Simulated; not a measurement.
## N_i (4-fold void) (−3) in a 54-atom cell of AlN (F-43m)

One charge state (−3) of a self-interstitial in AlN (F-43m), run in a cell of 54 host atoms with 1 N put in.

Main program and level: unnamed code; plane-wave PAW DFT, r2SCAN, HSE06 and PBE0; relaxation and single points of a defect supercell at fixed charge in a uniform background.

## 1. The structure

The cell holds 55 atoms: 27 Al and 28 N. Its edges and angles: a = 9.269 Å, b = 9.269 Å, c = 9.269 Å, α = 60.0°, β = 60.0°, γ = 60.0°. It derives from AlN (space group F-43m). Nearest the centre at fractional (0.250, 0.917, 0.250): N55 at 0.00 Å, Al21 at 1.89 Å, Al19 at 1.89 Å, Al3 at 1.89 Å, Al33 at 1.89 Å, N20 at 2.18 Å, N4 at 2.18 Å, N2 at 2.18 Å. The cell carries charge −3.

Coordinates:

```xyz
55
Lattice="0.0000 6.5542 6.5542 6.5542 0.0000 6.5542 6.5542 6.5542 0.0000" Properties=species:S:1:pos:R:3 pbc="T T T"
Al    0.0000    0.0000    0.0000
N     1.0924    1.0924    1.0924
Al    2.1847    2.1847    0.0000
N     3.2771    3.2771    1.0924
Al    4.3695    4.3695    0.0000
N     5.4618    5.4618    1.0924
Al    2.1847    0.0000    2.1847
N     3.2771    1.0924    3.2771
Al    4.3695    2.1847    2.1847
N     5.4618    3.2771    3.2771
Al    6.5542    4.3695    2.1847
N     7.6466    5.4618    3.2771
Al    4.3695    0.0000    4.3695
N     5.4618    1.0924    5.4618
Al    6.5542    2.1847    4.3695
N     7.6466    3.2771    5.4618
Al    8.7389    4.3695    4.3695
N     9.8313    5.4618    5.4618
Al    0.0000    2.1847    2.1847
N     1.0924    3.2771    3.2771
Al    2.1847    4.3695    2.1847
N     3.2771    5.4618    3.2771
Al    4.3695    6.5542    2.1847
N     5.4618    7.6466    3.2771
Al    2.1847    2.1847    4.3695
N     3.2771    3.2771    5.4618
Al    4.3695    4.3695    4.3695
N     5.4618    5.4618    5.4618
Al    6.5542    6.5542    4.3695
N     7.6466    7.6466    5.4618
Al    4.3695    2.1847    6.5542
N     5.4618    3.2771    7.6466
Al    6.5542    4.3695    6.5542
N     7.6466    5.4618    7.6466
Al    8.7389    6.5542    6.5542
N     9.8313    7.6466    7.6466
Al    0.0000    4.3695    4.3695
N     1.0924    5.4618    5.4618
Al    2.1847    6.5542    4.3695
N     3.2771    7.6466    5.4618
Al    4.3695    8.7389    4.3695
N     5.4618    9.8313    5.4618
Al    2.1847    4.3695    6.5542
N     3.2771    5.4618    7.6466
Al    4.3695    6.5542    6.5542
N     5.4618    7.6466    7.6466
Al    6.5542    8.7389    6.5542
N     7.6466    9.8313    7.6466
Al    4.3695    4.3695    8.7389
N     5.4618    5.4618    9.8313
Al    6.5542    6.5542    8.7389
N     7.6466    7.6466    9.8313
Al    8.7389    8.7389    8.7389
N     9.8313    9.8313    9.8313
N     7.6466    3.2771    7.6466
```

The host's dielectric constants go in as inputs: 4.64 for the electrons alone, 8.51 with the ions, computed on the host (DFPT, PBEsol, on the r2SCAN cell), and a cell off the functional's own equilibrium shifts the ionic part.

The cell's shortest repeat is 9.3 Å.

The run is spin-polarised, with the moment locked to 2 μB.

## 2. Geometry, r2SCAN

Each atom starts 0.05 Å or so off its site in a random direction: a symmetric start keeps its symmetry, and would miss off-centre moves and Jahn–Teller distortions. Forces are taken at one point at (¼, ¼, ¼). The cell holds 3 electrons more than the neutral one, with a uniform background that keeps it neutral on the whole. The moment is locked at 2 μB to get this spin state; other moments, where tried, are runs of their own.

qm3_M2.relax/input.yaml

```yaml
crystal:
  lattice:
    - [0.0, 2.18472995, 2.18472995]
    - [2.18472995, 0.0, 2.18472995]
    - [2.18472995, 2.18472995, 0.0]
  atoms:
    - { symbol: Al, position: [0.0, 0.0, 0.0] }
    - { symbol: "N", position: [0.25, 0.25, 0.25] }
  supercell: [3, 3, 3]
  defects: [{ interstitial: { symbol: "N", position: [0.25, 0.916667, 0.25] } }]
total_charge: -3
basis:
  ecutwfc: 500
  xc_grid: 2
hamiltonian:
  xc: r2scan
  pseudopotentials: { kind: paw, paw: { folder: soft_1 } }
kpoints:
  mp_grid: { grid: [1, 1, 1], shift: [0.25, 0.25, 0.25] }
magnetization:
  spin_polarized: true
  initial_magnetization: 2
  spin_locking: { lock_magnetization: hard }
scf:
  occupations: { method: fixed }
  max_iter: 60
output:
  forces: true
  charged_corrections:
    epsilon: 4.64
    static_epsilon: 8.51
    defect_position: [0.25, 0.916667, 0.25]
relax:
  f_tol: 0.02
  max_steps: 60
  random_displacement: { amplitude: 0.05, seed: 5402 }
checkpoint:
  write: "../qm3_M2.relax.run"
  compress: false
  write_wavefunctions: true
  write_every: 100000
```

Run with:

```
$ dft run input.yaml --threads 8 --pin off --max-ram 18841MiB --backend cpu --events-out ev --progress --plain --runs-dir out
```

Numbers of over 12 decimals in the logs are rounded to 6 here.

What it wrote:

```text
[... repeated set-up lines and file paths are left out, and long positions are rounded to six places ...]
Warning: This run holds its total moment fixed (magnetization.spin_locking.lock_magnetization: hard) and mixes its density by anderson or broyden (scf.mixing.algorithm, typed or taken by auto). [...]
Engine: dft, aarch64-unknown-linux-gnu
Pseudopotentials: kind: paw
Pseudopotential: Al, paw, valence charge 3, recommended cutoff 500 eV (meta_gga), soft_1/Al.paw
Pseudopotential: N, paw, valence charge 5, recommended cutoff 500 eV (meta_gga), soft_1/N.paw
Functional definition: r2SCAN
  parameter k0 = 0.174
  parameter k1 = 0.065
  parameter a1 = 4.9479
  exchange = r2scan_x(k0 = k0, k1 = k1, a1 = a1)
  correlation = r2scan_c
Crystal: 55 atoms, lattice volume = 563.102 Å³
Basis set: ecut = 500 eV, 14331 PW (Γ), exchange–correlation on 144×144×144 points (8 copies of the dense FFT grid, shifted against one another)
Bands: 168, of which v1, the nominal top of the filled ones, is band 112 counted from 1 (111 counted from 0)
Symmetry: 1 space group operations
k-points: 1
Non-local potential: Al, projectors of the file, l = 0: 2, l = 1: 2, l = 2: 1
Non-local potential: N, projectors of the file, l = 0: 2, l = 1: 2, l = 2: 1
PAW form: soft (Blöchl's): semilocal exchange-correlation on the pseudo side does not see the compensation charge
PAW frozen core: Al, regenerated for the run's functional (the file was generated under x = pbe(κ = 0.804, μ = 0.219515), c = pbe(β = 0.066725))
PAW frozen core: N, regenerated for the run's functional (the file was generated under x = pbe(κ = 0.804, μ = 0.219515), c = pbe(β = 0.066725))
PAW one-centre angular grid: Al, 302 points (default); XC on 160 Gauss nodes
PAW one-centre angular grid: N, 302 points (default); XC on 160 Gauss nodes
Initial density: superposition of atomic densities (chi_scale 0.1, normalization cell, long waves kept (reshape's long-wave potential 0.15 eV rms))
Starting moments: Σ|m| = 2 μB on 55 of 55 sites
Initial wavefunctions: pseudopotential atomic-orbital guess
Functional: x = r2scan, c = r2scan; τ floored in thin density (d = 2e-4 eV/Å³)
SCF iter   1: F=—  HF=-25430.477525 eV  |F-HF|=—  |Δ(HF+E_count)|=         —  Δρ=6.34e-2 (↑6.34e-2 ↓6.27e-2)  dr2=1.10e2  dr2_τ=3.59e0  dr2_m=3.87e-1  M=2.000 μB ∫|m|=2.003 μB  β_m=1.20  ethr=3.10e-3  ⟨swp⟩=5.0  Hψ=1090  notcnv=0  defer=104
preconditioner: auto → Resta (q_TF=auto, 2.340 Å⁻¹)  ε∞=3.4  [insulator: Δε(μ)=0.128 eV  Ē_g=15.201 eV  n_scr=112 (ndim 8)  ℏωp=23.4 eV  f_vac=0.000  ε∞_Penn≈3.4]
spin=Collinear: Resta preconditioning applied to the charge; magnetization (m = ρ↑ − ρ↓) channel mixes plain (no charge-response kernel on spin).
SCF iter   2: F=—  HF=-25411.370912 eV  |F-HF|=—  |Δ(HF+E_count)|=    1.91e1  Δρ=3.35e-2 (↑3.34e-2 ↓3.35e-2)  dr2=3.04e1  dr2_τ=2.45e-1  dr2_m=1.12e-2  M=2.000 μB ∫|m|=2.115 μB  β_m=1.20  ethr=3.10e-3  ⟨swp⟩=3.0  Hψ=593  notcnv=0  defer=108  κ⁻¹=1.0e0(r=1)
SCF iter   3: F=—  HF=-25408.719318 eV  |F-HF|=—  |Δ(HF+E_count)|=    2.65e0  Δρ=1.78e-2 (↑1.78e-2 ↓1.72e-2)  dr2=4.28e0  dr2_τ=4.65e-2  dr2_m=9.54e-3  M=2.000 μB ∫|m|=2.191 μB  β_m=1.20  ethr=3.10e-3  ⟨swp⟩=3.0  Hψ=538  notcnv=0  defer=105  κ⁻¹=6.5e-2(r=2)
SCF iter   4: F=—  HF=-25409.169338 eV  |F-HF|=—  |Δ(HF+E_count)|=   4.50e-1  Δρ=1.16e-2 (↑1.16e-2 ↓1.16e-2)  dr2=1.65e0  dr2_τ=2.33e-2  dr2_m=6.22e-4  M=2.000 μB ∫|m|=2.237 μB  β_m=1.20  ethr=1.91e-3  ⟨swp⟩=2.0  Hψ=299  notcnv=0  defer=106  κ⁻¹=1.2e-2(r=3)
SCF iter   5: F=—  HF=-25409.301262 eV  |F-HF|=—  |Δ(HF+E_count)|=   1.32e-1  Δρ=4.13e-3 (↑3.83e-3 ↓4.13e-3)  dr2=1.93e-1  dr2_τ=3.95e-3  dr2_m=1.14e-3  M=2.000 μB ∫|m|=2.252 μB  β_m=1.20  ethr=7.36e-4  ⟨swp⟩=2.0  Hψ=303  notcnv=0  defer=107  κ⁻¹=2.5e-3(r=4)
SCF iter   6: F=—  HF=-25409.340025 eV  |F-HF|=—  |Δ(HF+E_count)|=   3.88e-2  Δρ=9.35e-4 (↑9.05e-4 ↓9.35e-4)  dr2=1.52e-2  dr2_τ=1.76e-4  dr2_m=1.48e-4  M=2.000 μB ∫|m|=2.221 μB  β_m=1.20  ethr=8.62e-5  ⟨swp⟩=2.0  Hψ=409  notcnv=0  defer=108  κ⁻¹=1.9e-4(r=5)
SCF iter   7: F=—  HF=-25409.342013 eV  |F-HF|=—  |Δ(HF+E_count)|=   1.99e-3  Δρ=6.61e-4 (↑6.24e-4 ↓6.61e-4)  dr2=6.41e-3  dr2_τ=7.97e-5  dr2_m=2.39e-5  M=2.000 μB ∫|m|=2.223 μB  β_m=1.20  ethr=6.80e-6  ⟨swp⟩=2.5  Hψ=380  notcnv=0  defer=108  κ⁻¹=4.0e-5(r=6)
SCF iter   8: F=—  HF=-25409.343697 eV  |F-HF|=—  |Δ(HF+E_count)|=   1.68e-3  Δρ=2.93e-4 (↑2.55e-4 ↓2.93e-4)  dr2=9.90e-4  dr2_τ=9.70e-6  dr2_m=3.55e-5  M=2.000 μB ∫|m|=2.222 μB  β_m=1.20  ethr=2.86e-6  ⟨swp⟩=2.0  Hψ=490  notcnv=0  defer=108  κ⁻¹=4.9e-6(r=7)
SCF iter   9: F=—  HF=-25409.344089 eV  |F-HF|=—  |Δ(HF+E_count)|=   3.92e-4  Δρ=2.39e-4 (↑1.88e-4 ↓2.39e-4)  dr2=7.08e-4  dr2_τ=3.95e-6  dr2_m=1.31e-5  M=2.000 μB ∫|m|=2.221 μB  β_m=1.20  ethr=4.42e-7  ⟨swp⟩=2.0  Hψ=438  notcnv=0  defer=108  κ⁻¹=1.5e-6(r=8)
SCF iter  10: F=—  HF=-25409.344255 eV  |F-HF|=—  |Δ(HF+E_count)|=   1.66e-4  Δρ=1.94e-4 (↑1.31e-4 ↓1.94e-4)  dr2=3.42e-4  dr2_τ=1.70e-6  dr2_m=8.31e-6  M=2.000 μB ∫|m|=2.221 μB  β_m=1.20  ethr=3.16e-7  ⟨swp⟩=2.0  Hψ=436  notcnv=0  defer=108  κ⁻¹=2.1e-6(r=8)
SCF iter  11: F=—  HF=-25409.344399 eV  |F-HF|=—  |Δ(HF+E_count)|=   1.45e-4  Δρ=1.43e-4 (↑8.56e-5 ↓1.43e-4)  dr2=1.32e-4  dr2_τ=4.90e-7  dr2_m=5.12e-6  M=2.000 μB ∫|m|=2.220 μB  β_m=1.20  ethr=1.53e-7  ⟨swp⟩=2.5  Hψ=467  notcnv=0  defer=108  κ⁻¹=5.9e-6(r=8)
SCF iter  12: F=—  HF=-25409.344430 eV  |F-HF|=—  |Δ(HF+E_count)|=   3.00e-5  Δρ=1.28e-4 (↑7.65e-5 ↓1.28e-4)  dr2=1.03e-4  dr2_τ=3.69e-7  dr2_m=3.82e-6  M=2.000 μB ∫|m|=2.220 μB  β_m=1.20  ethr=5.90e-8  ⟨swp⟩=2.0  Hψ=435  notcnv=0  defer=108  κ⁻¹=5.5e-6(r=8)
SCF iter  13: F=—  HF=-25409.344469 eV  |F-HF|=—  |Δ(HF+E_count)|=   3.95e-5  Δρ=1.01e-4 (↑5.95e-5 ↓1.01e-4)  dr2=6.65e-5  dr2_τ=1.97e-7  dr2_m=2.47e-6  M=2.000 μB ∫|m|=2.220 μB  β_m=1.20  ethr=4.62e-8  ⟨swp⟩=2.5  Hψ=464  notcnv=0  defer=108  κ⁻¹=1.1e-5(r=8)
SCF iter  14: F=—  HF=-25409.344521 eV  |F-HF|=—  |Δ(HF+E_count)|=   5.15e-5  Δρ=5.93e-5 (↑3.64e-5 ↓5.93e-5)  dr2=2.54e-5  dr2_τ=9.46e-8  dr2_m=1.11e-6  M=2.000 μB ∫|m|=2.220 μB  β_m=1.20  ethr=2.97e-8  ⟨swp⟩=3.0  Hψ=549  notcnv=0  defer=108  κ⁻¹=1.0e-4(r=8)
SCF iter  15: F=—  HF=-25409.344535 eV  |F-HF|=—  |Δ(HF+E_count)|=   1.41e-5  Δρ=4.22e-5 (↑2.91e-5 ↓4.22e-5)  dr2=1.84e-5  dr2_τ=6.46e-8  dr2_m=5.37e-7  M=2.000 μB ∫|m|=2.219 μB  β_m=1.20  ethr=4.46e-9  ⟨swp⟩=4.0  Hψ=963  notcnv=0  κ⁻¹=1.3e-4(r=8)
SCF iter  16: F=—  HF=-25409.344539 eV  |F-HF|=—  |Δ(HF+E_count)|=   4.75e-6  Δρ=3.23e-5 (↑2.23e-5 ↓3.23e-5)  dr2=1.06e-5  dr2_τ=4.72e-8  dr2_m=2.84e-7  M=2.000 μB ∫|m|=2.219 μB  β_m=1.20  ethr=8.20e-9  ⟨swp⟩=2.5  Hψ=463  notcnv=0  defer=108  κ⁻¹=2.3e-3(r=8)
[...]
relax step   8: F+E_penalty+E_count = -25413.83848271 eV  Δ(F+E_penalty+E_count) = -5.079e-4 eV  max|allowed force component| = 3.663e-2 eV/Å  Δτ_max = 0.0079 Å  (6 SCF iters, dr2 threshold 1.92e-6 eV, accepted)
relax step   9: F+E_penalty+E_count = -25413.83871294 eV  Δ(F+E_penalty+E_count) = -2.302e-4 eV  max|allowed force component| = 2.258e-2 eV/Å  Δτ_max = 0.0069 Å  (7 SCF iters, dr2 threshold 4.94e-7 eV, accepted)
SCF iter   1: F=—  HF=-25413.838782 eV  |F-HF|=—  |Δ(HF+E_count)|=         —  Δρ=2.21e-4 (↑1.20e-4 ↓2.21e-4)  dr2=2.75e-4  dr2_τ=1.57e-4  dr2_m=6.94e-5  M=2.000 μB ∫|m|=2.204 μB  β_m=1.20  ethr=1.23e-6  ⟨swp⟩=4.5  Hψ=666  notcnv=0  defer=108
SCF iter   2: F=—  HF=-25413.839030 eV  |F-HF|=—  |Δ(HF+E_count)|=   2.47e-4  Δρ=9.31e-5 (↑9.31e-5 ↓8.04e-5)  dr2=1.05e-4  dr2_τ=7.29e-7  dr2_m=2.03e-6  M=2.000 μB ∫|m|=2.204 μB  β_m=1.20  ethr=1.23e-7  ⟨swp⟩=2.0  Hψ=576  notcnv=0  defer=103  κ⁻¹=1.0e0(r=1)
SCF iter   3: F=—  HF=-25413.839020 eV  |F-HF|=—  |Δ(HF+E_count)|=   9.82e-6  Δρ=5.43e-5 (↑5.25e-5 ↓5.43e-5)  dr2=3.95e-5  dr2_τ=2.32e-7  dr2_m=1.12e-7  M=2.000 μB ∫|m|=2.204 μB  β_m=1.20  ethr=4.67e-8  ⟨swp⟩=2.0  Hψ=345  notcnv=0  defer=103  κ⁻¹=6.6e-2(r=2)
SCF iter   4: F=—  HF=-25413.838778 eV  |F-HF|=—  |Δ(HF+E_count)|=   2.42e-4  Δρ=2.00e-5 (↑2.00e-5 ↓1.86e-5)  dr2=4.30e-6  dr2_τ=5.48e-8  dr2_m=7.06e-8  M=2.000 μB ∫|m|=2.204 μB  β_m=1.20  ethr=1.76e-8  ⟨swp⟩=2.0  Hψ=427  notcnv=0  defer=103  κ⁻¹=8.9e-3(r=3)
SCF iter   5: F=—  HF=-25413.838779 eV  |F-HF|=—  |Δ(HF+E_count)|=   9.18e-7  Δρ=9.73e-6 (↑9.59e-6 ↓9.73e-6)  dr2=9.99e-7  dr2_τ=1.15e-8  dr2_m=1.08e-8  M=2.000 μB ∫|m|=2.204 μB  β_m=1.20  ethr=1.92e-9  ⟨swp⟩=2.0  Hψ=402  notcnv=0  defer=103  κ⁻¹=2.2e-3(r=4)
SCF iter   6: F=—  HF=-25413.838779 eV  |F-HF|=—  |Δ(HF+E_count)|=   3.51e-7  Δρ=5.06e-6 (↑4.27e-6 ↓5.06e-6)  dr2=2.38e-7  dr2_τ=2.53e-9  dr2_m=3.42e-9  M=2.000 μB ∫|m|=2.204 μB  β_m=1.20  ethr=4.46e-10  ⟨swp⟩=2.0  Hψ=427  notcnv=0  defer=103  κ⁻¹=2.9e-4(r=5)
SCF iter   7: F=-25413.838779 eV  HF=-25413.838779 eV  |F-HF|=6.61e-9  |Δ(HF+E_count)|=   5.22e-8  Δρ=1.12e-6 (↑1.12e-6 ↓9.44e-7)  dr2=1.34e-8  dr2_τ=2.32e-10  dr2_m=7.75e-10  M=2.000 μB ∫|m|=2.204 μB  ethr=4.46e-11  ⟨swp⟩=4.0  Hψ=795  notcnv=0
SCF 10 converged in 7 iterations: F = -25413.838779 eV  dr2 = 1.34e-8
relax step  10: F+E_penalty+E_count = -25413.83877907 eV  Δ(F+E_penalty+E_count) = -6.613e-5 eV  max|allowed force component| = 1.033e-2 eV/Å  Δτ_max = 0.0042 Å  (7 SCF iters, accepted)
NSCF: frozen V_eff on 1 k-points
the band table was solved once a step of the walk had ended and its energy, with any forces and stress, was formed, with the checks that follow a solve (1922 applications of the Hamiltonian). They found nothing against the state; [...]
iter 1 solved again at ethr=5.99e-12 eV; its pass at ethr=3.10e-3 eV (dr2=1.34e-8 eV) is discarded
SCF iter   1: F=—  HF=-25413.838779 eV  |F-HF|=—  |Δ(HF+E_count)|=         —  Δρ=1.12e-6 (↑1.12e-6 ↓9.44e-7)  dr2=1.34e-8  dr2_τ=2.32e-10  dr2_m=7.75e-10  M=2.000 μB ∫|m|=2.204 μB  β_m=1.20  ethr=5.99e-12  ⟨swp⟩=1.0  Hψ=940  notcnv=0
SCF iter   2: F=-25413.838779 eV  HF=-25413.838779 eV  |F-HF|=3.94e-9  |Δ(HF+E_count)|=   4.93e-9  Δρ=6.89e-7 (↑6.89e-7 ↓6.81e-7)  dr2=6.89e-9  dr2_τ=7.77e-11  dr2_m=3.80e-11  M=2.000 μB ∫|m|=2.204 μB  ethr=5.98e-12  ⟨swp⟩=3.0  Hψ=570  notcnv=0
SCF 11 converged in 2 iterations: F = -25413.838779 eV  dr2 = 6.89e-9
NSCF: frozen V_eff on 1 k-points
the band table was solved once a step of the walk had ended and its energy, with any forces and stress, was formed, with the checks that follow a solve (1295 applications of the Hamiltonian). They found nothing against the state; [...]
SCF converged after 2 iterations
Stability not checked: this state was not tested for a lower state beside it, because the mixer in use, unlike msr1, does not test its closes by its own steps (another_mixer; see scf.mixing.algorithm and scf.lower_state_search)
Magnetization: 2.0000 μB (113.0000 up, 111.0000 down)
Absolute magnetization: 2.2084 μB (∫|ρ↑−ρ↓|, with the PAW one-centre terms)
Spin contamination: 0.0097 ħ² per cell (⟨S²⟩ above its minimum at these occupations)
Per-site moments (μB) at R_I (Å): [(0.00159477, 0.741411), (0.00117535, 0.740136), (0.00260107, 0.742281), [... 52 left out ...]
Free energy (F): -25413.838779 eV
Harris-Foulkes:  -25413.838779 eV  (|F-HF|=3.94e-9)
Internal energy: -25413.838779 eV  (E = F + TS)
E sigma→0 (E₀):  -25413.838779 eV
Fermi energy:    10.487761 (↑ 10.729954, ↓ 8.640863) eV
--- Per-component energies (eV) ---
  E_band       = 374.249735
  E_kinetic    = 4466.867449
  E_local      = -5904.031748  (includes V_loc(G=0)·N_el)
  E_nonlocal   = 1222.258621
  E_hartree    = 2210.553580
  E_xc         = -2694.365446
  E_vxc        = -3315.851328  (∫ρ·V_xc dr)
  E_paw        = -16471.341818  (= ΣΔE_a)
  E_vpaw       = -693.145957  (= ΣTr[D̂ρ^β])
  E_aug_tail   = -0.000043  (compensation charges beyond the density's cutoff)
  E_vtau       = 177.045531  (kinetic-family band-sum trace: ∫τ·v_τ [+ j·A + Jᵃ·Aᵃ] dr)
  E_ewald      = -8241.328641
  E_core_change = -2.450733  (= ΣΔE_core)
  E_smearing   = -0.000000  (= −TS)
  E_closure    = -0.000000  (closes the sum)
  E_deformation_potential = -52.177704  (in the stress; not in F)
  Σ components = -25413.838779   (vs F -25413.838779, Δ=0.00e0)
--- Forces (eV/Å), atoms counted from 1 ---
  atom   1  Al    -0.00222512    -0.00077403    -0.00359694
  atom   2  N      0.00410029    -0.00164032     0.00413346
  atom   3  Al     0.00438684    -0.00229253     0.00119390
  atom   4  N     -0.00510138     0.00192659     0.00203184
  [... 14 atoms left out ...]
  atom  19  Al     0.00280548     0.00473138     0.00374516
  atom  20  N      0.00196692    -0.00073421    -0.00948863
  atom  21  Al    -0.00294922    -0.00225554    -0.00045476
  [... 10 atoms left out ...]
  atom  32  N      0.00468519     0.00211422     0.00179101
  atom  33  Al    -0.00044326     0.00722045     0.00500263
  atom  34  N      0.00205833    -0.01033749    -0.00032182
  [... 20 atoms left out ...]
  atom  55  N     -0.00261275    -0.00023113     0.00759760
  max |Σ_I F_I| component: 7.68e-3 eV/Å
--- Charged-cell corrections in eV (Makov–Payne, q = -3.000 e, ε = 8.510) ---
  F (periodic)     = -25413.838779  (uncorrected; the corrections below are reported, never added to it)
  E_corr1          = +2.663250  (monopole, q²α_M/2εL)
  F Makov-Payne    = -25411.175529  (F + E_corr1; no measured alignment; for a localised charge, not one spread in a band: unchecked)
  no potential alignment in this run, which stands beside a crystal: run the host's input off dft write-host-input, and read the two finished runs by dft place-levels (neither reads a slab, a wire or a sheet, whose cell leaves a vacuum)
--- Band table (eV) ---
  k-point 0 ↑: bands = ["-9.0383", "-8.3415", "-8.0240", "-7.8168", [... 160 left out ...] "18.7239", "18.8271", "19.0840", "19.1020"]
  k-point 0 ↓: bands = ["-8.9456", "-8.1946", "-7.8228", "-7.7878", [... 160 left out ...] "18.8487", "18.9138", "19.1345", "19.1923"]
--- Relaxed structure (10 steps of the walk, 10 accepted, 0 SCFs on fresh bases) ---
  F+E_penalty+E_count = -25413.83877907 eV   max|allowed force component| = 1.033e-2 eV/Å
  atoms:
    - { symbol: Al, position: [-0.000756, 0.002168, -0.005556] }
    - { symbol: N, position: [0.065138, 0.100607, 0.066659] }
    - { symbol: Al, position: [0.009835, -0.010508, 0.325072] }
    - { symbol: N, position: [0.075256, 0.094746, 0.421872] }
    [... 14 atoms left out ...]
    - { symbol: Al, position: [0.322885, 0.005081, 0.016530] }
    - { symbol: N, position: [0.436145, 0.100307, 0.065908] }
    - { symbol: Al, position: [0.342894, -0.010534, 0.325271] }
    [... 10 atoms left out ...]
    - { symbol: N, position: [0.423364, 0.743514, 0.078815] }
    - { symbol: Al, position: [0.324080, 0.678739, 0.340438] }
    - { symbol: N, position: [0.442760, 0.728771, 0.432663] }
    [... 20 atoms left out ...]
    - { symbol: N, position: [0.246801, 0.918375, 0.256565] }
```

Wall time 95 s (8 threads of Arm Neoverse V1, shared host); peak memory 1.9 GiB.

Step by step:

```tsv
step	energy less that of the first step (eV)	largest force component (eV/Å)
1	0.0000	5.2292
2	-3.2335	2.6365
3	-3.9615	1.3932
4	-4.4610	0.2955
5	-4.4878	0.1113
6	-4.4925	0.0831
7	-4.4934	0.0604
8	-4.4939	0.0366
9	-4.4942	0.0226
10	-4.4942	0.0103
```

The atoms that moved most (Å, from the sites as typed, ahead of the random displacement, the mean shift of all atoms taken out):

```tsv
atom	dx	dy	dz	length
N34	-0.033	0.268	0.031	0.272
N16	-0.031	-0.030	-0.266	0.270
N20	-0.002	0.006	0.238	0.238
N2	0.005	-0.236	-0.007	0.237
Al19	0.143	0.032	-0.036	0.151
Al15	-0.074	-0.057	-0.110	0.145
Al51	-0.074	0.108	0.055	0.142
Al33	0.127	-0.022	0.018	0.130
```

The largest force component ends at 0.0103 eV/Å, within the tolerance of 0.02 eV/Å. The energy fell by 4.49 eV, counted from the randomly displaced start.

Neighbours of N55 at the end:

```tsv
atom	distance (Å)
Al21	1.791
Al3	1.799
Al33	1.814
Al19	1.817
N4	2.240
N32	2.311
N20	2.434
N2	2.436
N34	2.440
N16	2.442
```

(Part 1 of 3 ends here.)

[Logs are printed without paths, hosts, clocks, repeated set-up lines and the standing remarks that a program may print on its own settings, such as how far it seeks lower states.]

[Hosts, paths, dates, database ids (printed as entryN), source tags and the programs' standing remarks are cut or masked in the printed files.]

[A defect's name tells the site on which it was built; relaxed atoms can leave that site.]

[For some hosts the program warned that the k-mesh of the response run may be too coarse for force constants and the static dielectric constant; such warnings are not shown here.]
